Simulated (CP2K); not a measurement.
Consider piperazine at its PBE geometry (Å).

```xyz
16

C     1.4368    0.0475    0.0601
C     0.6584   -1.2784    0.0652
N    -0.6637   -1.1902   -0.5765
C    -1.4368   -0.0475   -0.0601
C    -0.6584    1.2784   -0.0652
N     0.6637    1.1902    0.5765
H     1.7373    0.2898   -0.9746
H     2.3622   -0.0424    0.6501
H     0.4996   -1.6032    1.1088
H     1.2361   -2.0722   -0.4332
H    -0.5374   -1.0775   -1.5865
H    -2.3622    0.0424   -0.6501
H    -1.7373   -0.2898    0.9746
H    -0.4996    1.6032   -1.1088
H    -1.2361    2.0722    0.4332
H     0.5374    1.0775    1.5865
```

Method: CP2K XAS_TDP, all-electron GAPW, PBEh(45%), aug-cc-pVDZ, TDA, GW2X-corrected core level, no relativity.

Question: Where do the C K-edge lines lie, and how strong are they?

Leading lines: C1 290.31 eV. The leading line of an atom is its first one with 35 % of the strongest within 2.5 eV of its lowest line over the strength cut. Core ionisation energies at this level: C1 292.35 eV.

The first six lines of each atom computed with a strength over 0.0015:

| atom | energy (eV) | states | strength, one atom | above the computed threshold |
| --- | --- | --- | --- | --- |
| C1 (bonded to C, N and 2 H), 4 alike | 290.31 | 1 | 0.0126 |  |
|  | 290.70 | 1 | 0.0151 |  |
|  | 291.33 | 1 | 0.0036 |  |
|  | 291.53 | 1 | 0.0040 |  |
|  | 291.81 | 1 | 0.0048 |  |
|  | 291.95 | 1 | 0.0071 |  |

Lines are vertical, at one geometry, with no vibrational structure. GW2X ionisation energies and lines can be off by 1 to 2 eV either way, and a good line position may hide errors that cancel. These values hold no scalar relativity, about 0.1 eV for C 1s. Rydberg lines, and the discretised continuum above threshold, depend on the basis and the box.

The run (CP2K, core-level spectrum, PBEh(45%), all-electron, C4H10N2, 16 atoms, basis aug-cc-pVDZ) took 41 s on 2 threads of Arm Neoverse V1, shared host.

[Banner, clock and machine lines of the logs are left out without a mark of their own.]

[Logs are printed without paths, hosts, clocks, repeated set-up lines and the standing remarks that a program may print on its own settings, such as how far it seeks lower states.]

[Hosts, paths, dates, database ids (printed as entryN), source tags and the programs' standing remarks are cut or masked in the printed files.]
